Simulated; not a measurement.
# HfS2/SnS2: band offsets and transmission through a thin layer, part 2 of 5

Wanted: offsets, T(E) and decay with thickness for HfS2/SnS2. The lead is HfS2 1T layers and the layer set into it SnS2 1T layers, on a common net of side 3.68 Å (+1.4 % and +0.0 % against typed lattice constants near PBE's). Layer spacings come from each crystal relaxed along the normal on that net, and the joins take the mean spacing. The first steps treat the bulk crystals alone.

PBE+D3(BJ) DFT, plane waves, PAW files (the session's first sound run).

So far. Step 3 (The bulk crystal and its band edges, strain 0, crystal …): The searched edges give 1.19 eV, under the 1.29 eV of the mesh, which misses an edge.

**4. Relaxing along the normal, strain 0.0138, crystal HfS2 1T layers**

This step: PBE+D3(BJ) DFT, plane waves, PAW files.

System of this step: HfS2. The structure is trigonal, space group P-3m1 (No. 164). The conventional cell has a = 3.680 Å, b = 3.680 Å, c = 5.850 Å, α = 90.00°, β = 90.00°, γ = 120.00°. Nearest to S lie 3 Hf at 2.57 Å. Nearest to Hf lie 6 S at 2.57 Å. Farther neighbours and most contacts between anions are not listed.

The crystal is held to the common net and relaxed along the normal.

File input.yaml:

```yaml
crystal:
  lattice:
    - [3.68, 0.0, 0.0]
    - [-1.84, 3.1869734859, 0.0]
    - [0.0, 0.0, 5.85]
  atoms:
    - { symbol: S, position: [0.3333333333, 0.6666666667, 0.0] }
    - { symbol: Hf, position: [0.0, 0.0, 0.2478632479] }
    - { symbol: S, position: [0.6666666667, 0.3333333333, 0.4957264957] }
kpoints:
  mp_grid: { grid: [8, 8, 4] }
scf:
  occupations: { method: fixed }
  max_iter: 120
hamiltonian:
  xc: pbe
  dispersion: d3bj
output: {}
relax:
  f_tol: 0.01
  max_steps: 40
  cell: { fix: [a, b, angles] }
```

Command:

```bash
dft run input.yaml --threads 4 --pin off --max-ram 10240MiB --backend cpu --events-out ev --progress --plain --runs-dir out
```

Numbers of over 12 decimals in the logs are rounded to 6 here.

What it wrote:

```text
[...]
Crystal: 3 atoms, lattice volume = 68.609 Å³
Basis set: ecut = 420 eV, 1363 PW (Γ), exchange–correlation on 50×50×80 points (8 copies of the dense FFT grid, shifted against one another)
Bands: 23, of which v1, the nominal top of the filled ones, is band 19 counted from 1 (18 counted from 0)
Symmetry: 12 space group operations
[...]
k-points: 35 of 256
[...]
SCF iter   1: F=—  HF=-17531.124878 eV  |F-HF|=—  |Δ(HF+E_count)|=         —  Δρ=1.45e-3  dr2=9.24e-4  ethr=1.77e-3  ⟨swp⟩=4.9  Hψ=3021  notcnv=0  defer=66
[...]
SCF iter   7: F=-17531.124915 eV  HF=-17531.124915 eV  |F-HF|=2.40e-8  |Δ(HF+E_count)|=   4.34e-7  Δρ=4.88e-6  dr2=2.52e-8  ethr=2.63e-10  ⟨swp⟩=4.3  Hψ=2851  notcnv=0
SCF 1 converged in 7 iterations: F = -17531.124915 eV  dr2 = 2.52e-8
[...]
relax step   1: F+E_penalty+E_count = -17531.12491521 eV  Δ(F+E_penalty+E_count) = +0.000e0 eV  max|allowed force component| = 2.790e-1 eV/Å  Δτ_max = 0.0000 Å  P = -3.662 GPa  Ω = 68.609 Å³  fix = [a, b, alpha, beta, gamma]  reactions: a -4.282, b -4.282 GPa  (7 SCF iters, dr2 threshold 1.00e-7 eV, accepted)
Crystal: 3 atoms, lattice volume = 67.634 Å³
Basis set: ecut = 420 eV, 1339 PW (Γ), exchange–correlation on 50×50×80 points (8 copies of the dense FFT grid, shifted against one another)
[...]
SCF iter   6: F=-17531.123891 eV  HF=-17531.123890 eV  |F-HF|=2.00e-7  |Δ(HF+E_count)|=   2.90e-6  Δρ=1.20e-5  dr2=9.75e-8  ethr=7.89e-10  ⟨swp⟩=3.5  Hψ=3437  notcnv=0
SCF 2 converged in 6 iterations: F = -17531.123891 eV  dr2 = 9.75e-8
relax step   2: F+E_penalty+E_count = -17531.12389054 eV  Δ(F+E_penalty+E_count) = +1.025e-3 eV  max|allowed force component| = 3.658e-1 eV/Å  Δτ_max = 0.0364 Å  P = -0.550 GPa  Ω = 67.634 Å³  energy of the carried Pulay correction = +1.328e-4 eV  fix = [a, b, alpha, beta, gamma]  (6 SCF iters, dr2 threshold 3.00e-7 eV, rejected (line search))
Crystal: 3 atoms, lattice volume = 68.136 Å³
Basis set: ecut = 420 eV, 1351 PW (Γ), exchange–correlation on 50×50×80 points (8 copies of the dense FFT grid, shifted against one another)
[...]
SCF iter   9: F=-17531.133442 eV  HF=-17531.133442 eV  |F-HF|=2.55e-11  |Δ(HF+E_count)|=  1.35e-10  Δρ=8.77e-8  dr2=6.47e-12  ethr=1.00e-12  ⟨swp⟩=6.0  Hψ=3995  notcnv=0
SCF 3 converged in 9 iterations: F = -17531.133442 eV  dr2 = 6.47e-12
relax step   3: F+E_penalty+E_count = -17531.13344225 eV  Δ(F+E_penalty+E_count) = -8.527e-3 eV  max|allowed force component| = 3.360e-2 eV/Å  Δτ_max = 0.0121 Å  P = -2.482 GPa  Ω = 68.136 Å³  energy of the carried Pulay correction = +6.428e-5 eV  fix = [a, b, alpha, beta, gamma]  reactions: a -3.353, b -3.353 GPa  (9 SCF iters, accepted)
[...]
relax step   4: F+E_penalty+E_count = -17531.13551870 eV  Δ(F+E_penalty+E_count) = -2.076e-3 eV  max|allowed force component| = 4.591e-3 eV/Å  Δτ_max = 0.0155 Å  P = -2.094 GPa  Ω = 67.126 Å³  energy of the carried Pulay correction = +2.028e-4 eV  fix = [a, b, alpha, beta, gamma]  reactions: a -3.144, b -3.144 GPa  (6 SCF iters, dr2 threshold 3.00e-7 eV, accepted)
[...]
SCF iter   7: F=-17531.135332 eV  HF=-17531.135332 eV  |F-HF|=3.64e-12  |Δ(HF+E_count)|=  3.64e-11  Δρ=6.24e-8  dr2=3.91e-12  ethr=1.00e-12  ⟨swp⟩=5.9  Hψ=3603  notcnv=0
SCF 5 converged in 7 iterations: F = -17531.135332 eV  dr2 = 3.91e-12
relax step   5: F+E_penalty+E_count = -17531.13533232 eV  Δ(F+E_penalty+E_count) = +1.864e-4 eV  max|allowed force component| = 4.727e-3 eV/Å  Δτ_max = 0.0000 Å  P = -2.095 GPa  Ω = 67.126 Å³  fix = [a, b, alpha, beta, gamma]  reactions: a -3.144, b -3.144 GPa  stress off target by 2.83e-3 GPa on what of the cell is left free  SCF on the basis re-selected at this cell (its energy is not comparable with the rows above)  (7 SCF iters)
[...]
SCF converged after 7 iterations
Free energy (F): -17531.135332 eV
[...]
Internal energy: -17531.135332 eV  (E = F + TS)
E sigma→0 (E₀):  -17531.135332 eV
Fermi energy:    9.258221 eV
[...]
--- Forces (eV/Å), atoms counted from 1 ---
  atom   1  S      0.00000000     0.00000000    -0.00472712
  atom   2  Hf     0.00000000     0.00000000     0.00000000
  atom   3  S      0.00000000     0.00000000     0.00472712
  max |Σ_I F_I| component: 9.25e-18 eV/Å
--- Stress (GPa, compression-positive) ---
       -3.143593       0.000000      -0.000000
        0.000000      -3.143593      -0.000000
        0.000000      -0.000000       0.002833
  P = ⅓ Tr σ = -2.0948 GPa (-20.948 kbar)
--- Relaxed structure (4 steps of the walk, 3 accepted, 1 SCFs on fresh bases) ---
[...]
cell:  # Å, volume = 67.1258 Å³
    - [3.680000, 0, 0]
    - [-1.840000, 3.186973, 0]
    - [0, 0, 5.723522]
  atoms:
    - { symbol: S, position: [0.333333, 0.666667, -0.000568321] }
    - { symbol: Hf, position: [0, 0, 0.247863] }
    - { symbol: S, position: [0.666667, 0.333333, 0.496295] }
```

The job ended after 3.1 s (4 threads of Intel Xeon Platinum 8488C (Sapphire Rapids), shared host; peak memory 0.47 GiB; 10 s of CPU time).

Relaxation path:

```
step  energy less that of the first step (eV)  largest force component (eV/Å)  pressure (GPa)  volume (Å³)
   1                                   0.0000                          0.2790           -3.66        68.61
   2                                   0.0010                          0.3658           -0.55        67.63
   3                                  -0.0085                          0.0336           -2.48        68.14
   4                                  -0.0106                          0.0046           -2.09        67.13
  5*                                  -0.0104                          0.0047           -2.09        67.13
```

Relaxation steps marked * repeat the geometry before them on a plane-wave basis chosen anew for their cell, so energy and pressure can jump there. Relaxation step 2 was tried and not accepted.

Forces are held to the 12 operations that the run works with; a distortion that breaks them can't arise in this run.

```
conventional cell, symmetrised  before  after  change
                         a (Å)   3.680  3.680  -0.0 %
                         b (Å)   3.680  3.680  -0.0 %
                         c (Å)   5.850  5.724  -2.2 %
              volume (Å³/atom)   22.87  22.38  -2.2 %
```

Final coordinates:

```xyz
3
Lattice="3.6800 0.0000 0.0000 -1.8400 3.1870 0.0000 0.0000 0.0000 5.7235" Properties=species:S:1:pos:R:3 pbc="T T T"
S     0.0000    2.1246   -0.0033
Hf    0.0000    0.0000    1.4187
S     1.8400    1.0623    2.8406
```

Numbers from this step:

| Property | Result |
| --- | --- |
| free energy | -17531.1353 eV |
| Fermi energy | 9.258 eV |
| pressure | -2.095 GPa |

The relaxation ends with a largest force component of 0.0047 eV/Å.

**5. Band edges, strain 0.0138, crystal HfS2 1T layers**

This step: PBE DFT, plane waves, PAW files.

The band edges of the next crystal.

File input.yaml:

```yaml
crystal:
  lattice:
    - [3.68, 0.0, 0.0]
    - [-1.84, 3.1869734859, 0.0]
    - [0.0, 0.0, 5.7235215593]
  atoms:
    - { symbol: S, position: [0.3333333333, 0.6666666667, -0.0005683208] }
    - { symbol: Hf, position: [0.0, 0.0, 0.2478632479] }
    - { symbol: S, position: [0.6666666667, 0.3333333333, 0.4962948165] }
kpoints:
  mp_grid: { grid: [8, 8, 4] }
  band_path: { path: [VBM, CBM], npoints: 24 }
scf:
  occupations: { method: fixed }
  max_iter: 120
hamiltonian:
  xc: pbe
output:
  eigenvalues: true
checkpoint:
  write: HfS2.run
  compress: false
  write_wavefunctions: false
```

What it wrote:

```text
[...]
Crystal: 3 atoms, lattice volume = 67.126 Å³
Basis set: ecut = 420 eV, 1339 PW (Γ)
Bands: 23, of which v1, the nominal top of the filled ones, is band 19 counted from 1 (18 counted from 0)
Symmetry: 12 space group operations
[...]
k-points: 35 of 256
[...]
SCF iter   1: F=—  HF=-17530.148629 eV  |F-HF|=—  |Δ(HF+E_count)|=         —  Δρ=1.54e-3  dr2=1.12e-3  ethr=1.77e-3  ⟨swp⟩=5.0  Hψ=3021  notcnv=0  defer=67
[...]
SCF iter   7: F=-17530.148447 eV  HF=-17530.148447 eV  |F-HF|=2.57e-8  |Δ(HF+E_count)|=   3.98e-7  Δρ=5.65e-6  dr2=3.40e-8  ethr=2.63e-10  ⟨swp⟩=5.1  Hψ=2727  notcnv=0
SCF 1 converged in 7 iterations: F = -17530.148447 eV  dr2 = 3.40e-8
[...]
SCF converged after 7 iterations
Free energy (F): -17530.148447 eV
[...]
Internal energy: -17530.148447 eV  (E = F + TS)
E sigma→0 (E₀):  -17530.148447 eV
Fermi energy:    9.258289 eV
[...]
--- Band table (eV; the first three rows and the last of 35) ---
  k-point 0: bands = [... 15 lower, 6.1771, 8.9122, 8.9122, 9.2583, 10.9767, 10.9767, 11.7086, 14.3627]
  k-point 1: bands = [... 15 lower, 6.2038, 8.3365, 8.8242, 8.8242, 10.9476, 10.9476, 11.8237, 14.6166]
  k-point 2: bands = [... 15 lower, 6.2316, 7.2630, 8.7385, 8.7385, 10.9178, 10.9178, 11.8603, 14.9044]
  k-point 34: bands = [... 15 lower, 5.9239, 6.7103, 7.2996, 7.5856, 11.4454, 12.3888, 12.6051, 14.7166]
```

The job ended after 2 s (4 threads; peak memory 0.42 GiB).

Numbers from this step:

```
free energy         : -17530.1484 eV
gap on the k-mesh   : 0.9656 eV
gap on path         : 0.9656 eV, by band count; negative where bands overlap
edge places on path : 0, 1.128 1/A along the path
```

The electronic bands at the labelled points (eV, zero at the Fermi level (highest filled level under fixed occupations); v1 is the highest filled band, c1 the lowest empty one):

```
  point     v4     v3     v2     v1    c1    c2    c3    c4
    VBM  -3.08  -0.35  -0.35   0.00  1.72  1.72  2.45  5.10
halfway  -2.73  -2.55  -1.44  -1.01  1.37  2.94  3.24  5.10
    CBM  -2.88  -2.44  -1.33  -0.96  0.97  3.63  3.65  5.50
```

The electronic bands as a text plot (rows in eV, shown from -5.1 to 4.7 only; labels by their first letter):

```
    4.4 |               ++
    4.0 |
    3.6 |                                  ++++++++++++++++++++++
    3.2 |                    +++++++++++++++++++++
    2.8 |          ++++++++++  +++++++
    2.4 |++++++++++     +++++++
    2.0 |      +++++++++
    1.6 |+++++++++++++++++++++++++++
    1.2 |                           +++++++++++++++++++++++++
    0.8 |                                                    ++++
    0.4 |
    0.0 |*************
   -0.5 |**********   *********
   -0.9 |        ************  *******                     ******
   -1.3 |          *****     ****************       *************
   -1.7 |               *****         **************
   -2.1 |                    ****              *******
   -2.5 |                        **************       ***********
   -2.9 |********************************************************
   -3.3 |      *********************
   -3.7 |                           *****************************
   -4.1 |                    ******************
   -4.5 |          **********                  *****
   -4.9 |**********                                 *************
         V                                                      C
```

The searched edges give 0.966 eV, as on the mesh.

[end of part 2 of 5]

[Logs are printed without paths, hosts, clocks, repeated set-up lines and the standing remarks that a program may print on its own settings, such as how far it seeks lower states.]

[Hosts, paths, dates, database ids (printed as entryN), source tags and the programs' standing remarks are cut or masked in the printed files.]
